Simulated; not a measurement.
# B on Au(111): change of the work function, part 2 of 2

Aim: the work function of Au(111) at several coverages of B (fcc site), and the dipole that each adsorbate carries.

Plane-wave DFT, PBE, built-in PAW (the session's first sound run).

So far, work function, upper face (eV): step 2 (the clean slab) 5.16; step 3 (37 atoms, coverage 0.111 ML, cell 3x3) 5.19; step 4 (17 atoms, coverage 0.25 ML, cell 2x2) 5.14.

## 5. Adsorbate added, k-mesh 6×6×1, coverage 0.5 ML

System of this step: BAu8 (B/Au(111)). The cell holds 18 atoms: 16 Au and 2 B. Cell: a = 5.770 Å, b = 5.770 Å, c = 26.729 Å, α = 90.0°, β = 90.0°, γ = 60.0°. Vacuum lies along c.

The input, input.yaml:

```yaml
crystal:
  lattice:
    - [5.7699913344, 0.0, 0.0]
    - [2.8849956672, 4.9969590752, 0.0]
    - [0.0, 0.0, 26.7293090083]
  atoms:
    - { symbol: Au, position: [0.0, 0.0, 0.3367090409] }
    - { symbol: Au, position: [0.1666666667, 0.1666666667, 0.4248366127] }
    - { symbol: Au, position: [0.3333333333, 0.3333333333, 0.5160101482] }
    - { symbol: Au, position: [0.0, 0.0, 0.6095215355] }
    - { symbol: Au, position: [0.0, 0.5, 0.3367090409] }
    - { symbol: Au, position: [0.1666666667, 0.6666666667, 0.4248366127] }
    - { symbol: Au, position: [0.3333333333, 0.8333333333, 0.5160101482] }
    - { symbol: Au, position: [0.0, 0.5, 0.6095215355] }
    - { symbol: Au, position: [0.5, 0.0, 0.3367090409] }
    - { symbol: Au, position: [0.6666666667, 0.1666666667, 0.4248366127] }
    - { symbol: Au, position: [0.8333333333, 0.3333333333, 0.5160101482] }
    - { symbol: Au, position: [0.5, 0.0, 0.6095215355] }
    - { symbol: Au, position: [0.5, 0.5, 0.3367090409] }
    - { symbol: Au, position: [0.6666666667, 0.6666666667, 0.4248366127] }
    - { symbol: Au, position: [0.8333333333, 0.8333333333, 0.5160101482] }
    - { symbol: Au, position: [0.5, 0.5, 0.6095215355] }
    - { symbol: B, position: [0.1666666667, 0.1666666667, 0.6632909591] }
    - { symbol: B, position: [0.6666666667, 0.1666666667, 0.6632909591] }
kpoints:
  mp_grid: { grid: [6, 6, 1] }
hamiltonian:
  xc: pbe
scf:
  occupations: { method: fermi_dirac, width: 0.1 }
  convergence: { dr2_threshold: 1.0e-08 }
efield:
  axis: 3
  dipole_correction: true
  ramp_position: 0.97
  ramp_width: 0.06
relax:
  f_tol: 0.02
  max_steps: 60
  constraints: [{ sites: [0, 1, 4, 5, 8, 9, 12, 13] }]
output:
  bader: true
  dos: { projected: true, e_range: [-8, 4] }
  write_potential: true
  write_density: true
  volumetric_format: npy
```

Launch:

```sh
dft run input.yaml --threads 4 --pin off --max-ram 12288MiB --backend cpu --events-out ev --progress --plain --runs-dir out
```

Elapsed: 14 min, on 4 threads of Arm Neoverse V1, shared host; peak memory 3.9 GiB; 56 min of CPU time.

Relaxation path:

| step | energy less that of the first step (eV) | largest force component (eV/Å) |
| --- | --- | --- |
| 1 | 0.0000 | 1.0679 |
| 2 | -0.1858 | 1.0925 |
| 3 | -0.2186 | 1.5364 |
| 4 | -0.4099 | 0.2055 |
| 5 | -0.4973 | 0.3477 |
| 6 | -0.6857 | 0.6660 |
| 7 | -1.0295 | 0.8617 |
| 8 | -1.4038 | 0.7906 |
| 9 | -1.6975 | 0.4854 |
| 10 | -1.8339 | 0.2030 |
| 11 | -1.8682 | 0.0188 |
| 12 | -1.8689 | 0.0164 |

The run keeps the 4 symmetry operations that it works with, so distortions that break them were not tested.

The atoms that moved most (Å):

| atom | dx | dy | dz | length |
| --- | --- | --- | --- | --- |
| Au4 | 0.000 | -0.523 | 1.309 | 1.410 |
| Au12 | 0.000 | -0.523 | 1.309 | 1.410 |
| B18 | 0.000 | 0.097 | -0.264 | 0.281 |
| B17 | 0.000 | 0.097 | -0.264 | 0.281 |
| Au15 | 0.000 | 0.030 | 0.116 | 0.120 |
| Au7 | 0.000 | 0.030 | 0.116 | 0.120 |
| Au8 | 0.000 | -0.022 | -0.116 | 0.118 |
| Au16 | 0.000 | -0.022 | -0.116 | 0.118 |

The relaxed structure:

```xyz
18
Lattice="5.7700 0.0000 0.0000 2.8850 4.9970 0.0000 0.0000 0.0000 26.7293" Properties=species:S:1:pos:R:3
Au    0.0000    0.0000    9.0000
Au    1.4425    0.8328   11.3556
Au    2.8850    1.6638   13.7988
Au    0.0000   -0.5233   17.6014
Au    1.4425    2.4985    9.0000
Au    2.8850    3.3313   11.3556
Au    4.3275    4.1937   13.9089
Au    1.4425    2.4763   16.1763
Au    2.8850    0.0000    9.0000
Au    4.3275    0.8328   11.3556
Au    5.7700    1.6638   13.7988
Au    2.8850   -0.5233   17.6014
Au    4.3275    2.4985    9.0000
Au    5.7700    3.3313   11.3556
Au    7.2125    4.1937   13.9089
Au    4.3275    2.4763   16.1763
B     1.4425    0.9301   17.4658
B     4.3275    0.9301   17.4658
```

The relaxation took 12 steps and lowered the energy by 1.9 eV; the largest force on the free atoms ends at 0.016 eV/Å.

The covered face has 4.56 eV, -0.60 eV against the clean one; the bare back face has moved by +0.11 eV, a measure of how thin the slab is. The added atoms end 0.1 Å under the highest substrate atom on average, so this is no overlayer any more.

## 6. The covered slab, k-mesh 12×12×1, coverage 1 ML

System of this step: BAu4 (B/Au(111)). The cell holds 5 atoms: 4 Au and 1 B. Its edges and angles: a = 2.885 Å, b = 2.885 Å, c = 26.729 Å, α = 90.0°, β = 90.0°, γ = 60.0°. Vacuum lies along c.

input.yaml, the sections that differ from step 5:

```yaml
crystal:
  lattice:
    - [2.8849956672, 0.0, 0.0]
    - [1.4424978336, 2.4984795376, 0.0]
    - [0.0, 0.0, 26.7293090083]
  atoms:
    - { symbol: Au, position: [0.0, 0.0, 0.3367090409] }
    - { symbol: Au, position: [0.3333333333, 0.3333333333, 0.4248366127] }
    - { symbol: Au, position: [0.6666666667, 0.6666666667, 0.5160101482] }
    - { symbol: Au, position: [0.0, 0.0, 0.6095215355] }
    - { symbol: B, position: [0.3333333333, 0.3333333333, 0.6632909591] }
kpoints:
  mp_grid: { grid: [12, 12, 1] }
relax:
  f_tol: 0.02
  max_steps: 60
  constraints: [{ sites: [0, 1] }]
output:
  bader: true
  write_potential: true
  write_density: true
  volumetric_format: npy
# hamiltonian, scf, efield: as in step 5
```

Wall time 26 s (4 threads); peak memory 0.58 GiB.

The steps of the relaxation:

| step | energy less that of the first step (eV) | largest force component (eV/Å) |
| --- | --- | --- |
| 1 | 0.0000 | 0.2840 |
| 2 | -0.0025 | 0.1345 |
| 3 | -0.0067 | 0.0504 |
| 4 | -0.0070 | 0.0048 |

The run keeps the 6 symmetry operations that it works with, so distortions that break them were not tested.

The atoms that moved most (Å):

| atom | dx | dy | dz | length |
| --- | --- | --- | --- | --- |
| Au4 | 0.000 | 0.000 | 0.061 | 0.061 |
| Au3 | 0.000 | 0.000 | 0.022 | 0.022 |
| B5 | 0.000 | 0.000 | 0.015 | 0.015 |

The relaxed structure:

```cif
data_structure
_symmetry_space_group_name_H-M 'P 1'
_symmetry_Int_Tables_number 1
_cell_length_a 2.8850
_cell_length_b 2.8850
_cell_length_c 26.7293
_cell_angle_alpha 90.000
_cell_angle_beta 90.000
_cell_angle_gamma 60.000
_cell_volume 192.67
loop_
_atom_site_label
_atom_site_type_symbol
_atom_site_fract_x
_atom_site_fract_y
_atom_site_fract_z
_atom_site_occupancy
Au1 Au 0.00000 0.00000 0.33671 1
Au2 Au 0.33333 0.33333 0.42484 1
Au3 Au 0.66667 0.66667 0.51682 1
Au4 Au 0.00000 0.00000 0.61181 1
B5 B 0.33333 0.33333 0.66384 1
```

The relaxation took 4 steps and lowered the energy by 0.0070 eV; the largest force on the free atoms ends at 0.0048 eV/Å.

The covered face has 5.62 eV, +0.46 eV against the clean one; the bare back face has moved by +0.04 eV, a measure of how thin the slab is.

## 7. Work function against coverage

This step: plane-wave DFT, PBE, built-in PAW; work function against coverage.

The runs are now put side by side.

This step gave:

```
work function of the clean face     : 5.161 eV
largest change of the work function : -0.6044 eV
```

Table of work function of the covered face by coverage:

| coverage (adsorbates/nm²) | work function of the covered face (eV) |
| --- | --- |
| 0.00 | 5.16 |
| 1.54 | 5.19 |
| 3.47 | 5.14 |
| 6.94 | 4.56 |
| 13.87 | 5.62 |

The dipole per adsorbate comes from the change of the cell's dipole. Coverage, by row:

| coverage (1/nm²) | coverage (ML) | work function (eV) | change (eV) | dipole per adsorbate, positive end outwards (debye) | mean height of the added atoms over the highest substrate atom (Å) |
| --- | --- | --- | --- | --- | --- |
| 1.541 | 0.1111 | 5.186 | 0.02457 | 0.089 | 0.8909 |
| 3.468 | 0.25 | 5.139 | -0.02183 | 0.083 | 1.044 |
| 6.937 | 0.5 | 4.557 | -0.6044 | 0.275 | -0.1357 |
| 13.87 | 1 | 5.618 | 0.4569 | -0.079 | 1.391 |

## 8. The slab at 0.25 ML, atoms frozen

This step: plane-wave DFT, PBE, built-in PAW.

System of this step: BAu16 (B/Au(111)). The cell holds 17 atoms: 16 Au and 1 B. Its edges and angles: a = 5.770 Å, b = 5.770 Å, c = 26.729 Å, α = 90.0°, β = 90.0°, γ = 60.0°. Vacuum lies along c.

To see where the charge goes, the covered slab, the bare substrate and the adsorbate layer are each run at the same frozen positions and on the same grid.

The input, input.yaml:

```yaml
crystal:
  lattice:
    - [5.7699913344, 0.0, 0.0]
    - [2.8849956672, 4.9969590752, 0.0]
    - [0.0, 0.0, 26.7293090083]
  atoms:
    - { symbol: Au, position: [0.0, 0.0, 0.3367090409] }
    - { symbol: Au, position: [0.1666666667, 0.1666666667, 0.4248366127] }
    - { symbol: Au, position: [0.3327668565, 0.3327668565, 0.5158080035] }
    - { symbol: Au, position: [-0.0067461284, -0.0067461284, 0.6131928234] }
    - { symbol: Au, position: [0.0, 0.5, 0.3367090409] }
    - { symbol: Au, position: [0.1666666667, 0.6666666667, 0.4248366127] }
    - { symbol: Au, position: [0.3327668565, 0.834466287, 0.5158080035] }
    - { symbol: Au, position: [-0.0067461284, 0.5134922568, 0.6131928234] }
    - { symbol: Au, position: [0.5, 0.0, 0.3367090409] }
    - { symbol: Au, position: [0.6666666667, 0.1666666667, 0.4248366127] }
    - { symbol: Au, position: [0.834466287, 0.3327668565, 0.5158080035] }
    - { symbol: Au, position: [0.5134922568, -0.0067461284, 0.6131928234] }
    - { symbol: Au, position: [0.5, 0.5, 0.3367090409] }
    - { symbol: Au, position: [0.6666666667, 0.6666666667, 0.4248366127] }
    - { symbol: Au, position: [0.8333333333, 0.8333333333, 0.5191991515] }
    - { symbol: Au, position: [0.5, 0.5, 0.6075811977] }
    - { symbol: B, position: [0.1666666667, 0.1666666667, 0.6522677076] }
kpoints:
  mp_grid: { grid: [6, 6, 1] }
hamiltonian:
  xc: pbe
scf:
  occupations: { method: fermi_dirac, width: 0.1 }
  convergence: { dr2_threshold: 1.0e-08 }
efield:
  axis: 3
  dipole_correction: true
  ramp_position: 0.97
  ramp_width: 0.06
output:
  write_potential: true
  write_density: true
  volumetric_format: npy
```

Elapsed: 44 s, on 4 threads; peak memory 3.1 GiB.

Numbers from this step:

* energy at zero smearing: -210540.6297 eV
* work function, upper face: 5.139 eV
* work function, lower face: 5.176 eV
* dipole along the normal: 0.005792 e·Å
* step between the vacuum levels: -0.03635 eV

The work function of the upper face is 5.14 eV.

## 9. The substrate of the 0.25 ML cell alone

System of this step: B/Au(111), substrate alone, atoms held. The cell holds 16 atoms: 16 Au. Its edges and angles: a = 5.770 Å, b = 5.770 Å, c = 26.729 Å, α = 90.0°, β = 90.0°, γ = 60.0°. Vacuum lies along c.

The second part, atoms unmoved.

Edit input.yaml of step 8 so:

```diff
@@ -22,3 +22,2 @@
     - { symbol: Au, position: [0.5, 0.5, 0.6075811977] }
-    - { symbol: B, position: [0.1666666667, 0.1666666667, 0.6522677076] }
 kpoints:
```

The job ended after 44 s (4 threads; peak memory 3 GiB; 2.9 min of CPU time).

Numbers from this step:

```yaml
energy_at_zero_smearing: -210386.4680 eV
work_function_upper_face: 5.182 eV
work_function_lower_face: 5.091 eV
dipole_along_the_normal: -0.01452 e·Å
step_between_the_vacuum_levels: 0.09110 eV
```

The work function of the upper face is 5.18 eV.

## 10. The adsorbate layer of the 0.25 ML cell alone

System of this step: B/Au(111), adsorbate layer alone, atoms held. The cell holds 1 atom: 1 B. Cell: a = 5.770 Å, b = 5.770 Å, c = 26.729 Å, α = 90.0°, β = 90.0°, γ = 60.0°. Vacuum lies along c.

The third part; a free layer of atoms may carry a moment, so spin is on.

input.yaml, the sections that differ from step 9:

```yaml
crystal:
  lattice:
    - [5.7699913344, 0.0, 0.0]
    - [2.8849956672, 4.9969590752, 0.0]
    - [0.0, 0.0, 26.7293090083]
  atoms:
    - { symbol: B, position: [0.1666666667, 0.1666666667, 0.6522677076], spin: 1.0 }
magnetization:
  spin_polarized: true
# kpoints, hamiltonian, scf, efield, output: as in step 9
```

Run time: 6.3 s. Hardware: 4 threads; peak memory 0.81 GiB.

This step gave:

- energy at zero smearing: -149.6416 eV
- total moment: 0.9987 μB
- site moments: 0.9618 μB
- work function, upper face: 4.002 eV
- dipole along the normal: 4.01e-7 e·Å

Site moment by atom:

| atom | site moment (μB) |
| --- | --- |
| B1 | 0.962 |

The free layer carries a moment of 1.0 μB a cell.

## 11. Density difference at 0.25 ML

This step: plane-wave DFT, PBE, built-in PAW; density difference on adsorption.

The densities of the parts are taken from that of the whole and averaged over planes; the first moment of what is left gives the step in the potential.

This step gave:

```yaml
largest_charge_moved: 0.002824 e/Å²
potential_step_from_the_moved_charge: -0.1272 eV
```

The electron density difference oscillates, so the rows of the table below give means over windows of 0.5 Å about each position, cut where the curve ends. Its maxima inside the range that stand out by 2 % of the span (Å: e/Å³): 9.06: 3.6e-4, 9.80: 7.8e-4, 10.84: 2.4e-4, 12.62: 4.0e-4, 13.81: 0.00129, 14.70: 0.00393, 16.48: 0.00213, 17.23: 0.00518. Its minima: 9.36: 4.7e-5, 10.54: -4.1e-4, 11.29: -0.00200, 13.36: -5.5e-4, 14.11: 4.7e-4, 15.89: -0.00770, 16.78: -1.2e-4, 18.12: -1.0e-3.

Planar mean, whole system less its parts. Electron density difference against z; means over each step:

| z (Å) | electron density difference (e/Å³) |
| --- | --- |
| 4.5 | -2.5e-7 |
| 5.0 | -1.0e-6 |
| 5.5 | -3.2e-6 |
| 6.0 | -9.1e-6 |
| 6.5 | -2.2e-5 |
| 7.0 | -3.8e-5 |
| 7.5 | -1.3e-5 |
| 8.0 | 7.4e-5 |
| 8.5 | -5.8e-5 |
| 9.0 | 2.4e-4 |
| 9.5 | 3.5e-4 |
| 10.0 | 4.0e-4 |
| 10.5 | -2.7e-4 |
| 11.0 | -3.8e-4 |
| 11.5 | -0.00119 |
| 12.0 | 8.1e-5 |
| 12.5 | 3.5e-4 |
| 13.0 | 6.7e-5 |
| 13.5 | 4.8e-5 |
| 14.0 | 8.5e-4 |
| 14.5 | 0.00255 |
| 15.0 | 0.00249 |
| 15.5 | -0.00399 |
| 16.0 | -0.00587 |
| 16.5 | 6.7e-4 |
| 17.0 | 0.00272 |
| 17.5 | 0.00223 |
| 18.0 | -5.9e-4 |
| 18.5 | -5.2e-4 |
| 19.0 | -1.1e-4 |
| 19.5 | -2.6e-5 |
| 20.0 | -1.1e-5 |
| 20.5 | -5.9e-6 |
| 21.0 | -2.9e-6 |
| 21.5 | -1.3e-6 |
| 22.0 | -5.2e-7 |

Planar mean, whole system less its parts. The electrons moved below z by z:

| z (Å) | electrons moved below z (e/Å²) |
| --- | --- |
| 4 | -1.3e-8 |
| 5 | -4.0e-7 |
| 6 | -4.7e-6 |
| 7 | -2.9e-5 |
| 8 | -2.0e-5 |
| 9 | 4.6e-5 |
| 10 | 4.5e-4 |
| 11 | 3.5e-4 |
| 12 | -4.5e-4 |
| 13 | -1.8e-4 |
| 14 | 1.3e-4 |
| 15 | 0.00262 |
| 16 | -0.00158 |
| 17 | -0.00130 |
| 18 | 5.1e-4 |
| 19 | 3.3e-5 |
| 20 | 7.1e-6 |
| 21 | 1.5e-6 |
| 22 | 3.2e-7 |
| 23 | 1.4e-7 |

## 12. A changed input

This step: plane-wave DFT, PBE, built-in PAW, but for the change named below.

System of this step: BAu4 (B/Au(111)). The cell holds 5 atoms: 4 Au and 1 B. Cell: a = 2.885 Å, b = 2.885 Å, c = 26.729 Å, α = 90.0°, β = 90.0°, γ = 60.0°. Vacuum lies along c.

A run with a changed input: it repeats the earlier run at 1 ML with hamiltonian.dispersion to d4 and scf.mixing.preconditioner to kerker.

The input, input.yaml:

```yaml
crystal:
  lattice:
    - [2.8849956672, 0.0, 0.0]
    - [1.4424978336, 2.4984795376, 0.0]
    - [0.0, 0.0, 26.7293090083]
  atoms:
    - { symbol: Au, position: [0.0, 0.0, 0.3367090409] }
    - { symbol: Au, position: [0.3333333333, 0.3333333333, 0.4248366127] }
    - { symbol: Au, position: [0.6666666667, 0.6666666667, 0.5160101482] }
    - { symbol: Au, position: [0.0, 0.0, 0.6095215355] }
    - { symbol: B, position: [0.3333333333, 0.3333333333, 0.6632909591] }
kpoints:
  mp_grid: { grid: [12, 12, 1] }
hamiltonian:
  xc: pbe
  dispersion: d4
scf:
  occupations: { method: fermi_dirac, width: 0.1 }
  convergence: { dr2_threshold: 1.0e-08 }
  mixing: { preconditioner: kerker }
efield:
  axis: 3
  dipole_correction: true
  ramp_position: 0.97
  ramp_width: 0.06
relax:
  f_tol: 0.02
  max_steps: 60
  constraints: [{ sites: [0, 1] }]
output:
  bader: true
  write_potential: true
  write_density: true
  volumetric_format: npy
```

It took 54 s on 4 threads; peak memory 0.59 GiB; 3.5 min of CPU time.

Step by step:

| step | energy less that of the first step (eV) | largest force component (eV/Å) |
| --- | --- | --- |
| 1 | 0.0000 | 0.1723 |
| 2 | -0.0022 | 0.2892 |
| 3 | -0.0108 | 0.1079 |
| 4 | -0.0123 | 0.0197 |

The run keeps the 6 symmetry operations that it works with, so distortions that break them were not tested.

The atoms that moved most (Å):

| atom | dx | dy | dz | length |
| --- | --- | --- | --- | --- |
| B5 | 0.000 | 0.000 | -0.150 | 0.150 |
| Au4 | 0.000 | 0.000 | -0.093 | 0.093 |
| Au3 | 0.000 | 0.000 | -0.050 | 0.050 |

Final coordinates:

```
Au B
1.0
     2.88500    0.00000    0.00000
     1.44250    2.49848    0.00000
     0.00000    0.00000   26.72931
Au B
4 1
Direct
  0.00000 0.00000 0.33671
  0.33333 0.33333 0.42484
  0.66667 0.66667 0.51412
  0.00000 0.00000 0.60603
  0.33333 0.33333 0.65768
```

This step gave:

```
energy at zero smearing        : -52752.0425 eV
work function, upper face      : 5.568 eV
work function, lower face      : 5.121 eV
dipole along the normal        : -0.01782 e·Å
step between the vacuum levels : 0.4474 eV
```

| quantity | this run | earlier run | difference |
| --- | --- | --- | --- |
| work function, upper face (eV) | 5.568 | 5.618 | -0.050 |
| work function, lower face (eV) | 5.121 | 5.133 | -0.013 |
| dipole along the normal (e·Å) | -0.01782 | -0.01930 | 0.0015 |

What moves beyond 0.01 in its unit (for the dipole 0.5 % and 5e-5 e·Å): dipole along the normal (+0.00148 e·Å), work function, upper face (-0.0499 eV) and work function, lower face (-0.0128 eV).

## 13. Varying the input

This step: plane-wave DFT, PBE, built-in PAW.

System of this step: Au(111). The cell holds 4 atoms: 4 Au. Its edges and angles: a = 2.885 Å, b = 2.885 Å, c = 25.067 Å, α = 90.0°, β = 90.0°, γ = 60.0°. Vacuum lies along c.

An input spoilt on purpose, to show how the run answers: it repeats the earlier run at 0 ML with efield.axis from 3 to 1, and scf.max_iter set to 50.

The input, input.yaml:

```yaml
crystal:
  lattice:
    - [2.8849956672, 0.0, 0.0]
    - [1.4424978336, 2.4984795376, 0.0]
    - [0.0, 0.0, 25.0667672949]
  atoms:
    - { symbol: Au, position: [0.0, 0.0, 0.3590411118] }
    - { symbol: Au, position: [0.3333333333, 0.3333333333, 0.4530137039] }
    - { symbol: Au, position: [0.6666666667, 0.6666666667, 0.5469862961] }
    - { symbol: Au, position: [0.0, 0.0, 0.6409588882] }
kpoints:
  mp_grid: { grid: [12, 12, 1] }
hamiltonian:
  xc: pbe
scf:
  occupations: { method: fermi_dirac, width: 0.1 }
  convergence: { dr2_threshold: 1.0e-08 }
  max_iter: 50
efield:
  axis: 1
  dipole_correction: true
  ramp_position: 0.97
  ramp_width: 0.06
relax:
  f_tol: 0.02
  max_steps: 60
  constraints: [{ sites: [0, 1] }]
output:
  write_potential: true
  write_density: true
  volumetric_format: npy
```

Wall time 0.21 s (4 threads); peak memory 0.38 GiB.

The input was rejected at the start.

The program's message: “Error: efield: ion 0 (Au) at fractional coordinate 0.0000 along the field axis lies inside the sawtooth ramp with 2 of the planes that the density is read on at each end, [0.8700, 0.1300] — the ramp m …”

The fault put into the input: the field along an axis without vacuum.

## 14. Results

```yaml
work_function_of_the_clean_face: 5.16 eV
work_function_at_0p11_ml: 5.19 eV
work_function_at_0p25_ml: 5.14 eV
work_function_at_0p5_ml: 4.56 eV
work_function_at_1_ml: 5.62 eV
dipole_per_adsorbate_at_0p11_ml_positive_end_outwards: 0.09 D
step_of_the_potential_from_the_moved_charge_at_0p25_ml_upper_less_lower_side_atoms_held: -0.127 eV
```

What this shows: At the lowest coverage B changes the work function of Au(111) by under 0.15 eV, within the error of so thin a slab; the largest change, -0.60 eV, comes at higher coverage. The work function passes a minimum near 0.5 ML among the coverages run and rises again. At some coverage the adsorbate ends level with or under the highest substrate atom. The slab has 4 layers, at the tabulated experimental lattice constant, one starting site was run, and quantum-size effects of a slab this thin can reach one or two tenths of an eV.

[Logs are printed without paths, hosts, clocks, repeated set-up lines and the standing remarks that a program may print on its own settings, such as how far it seeks lower states.]

[Hosts, paths, dates, database ids (printed as entryN), source tags and the programs' standing remarks are cut or masked in the printed files.]

[Maps of the electrostatic potential energy from the program leave out the sawtooth potential of an applied field or a dipole correction, so their vacuum need not be flat; planar profiles and work functions include it.]
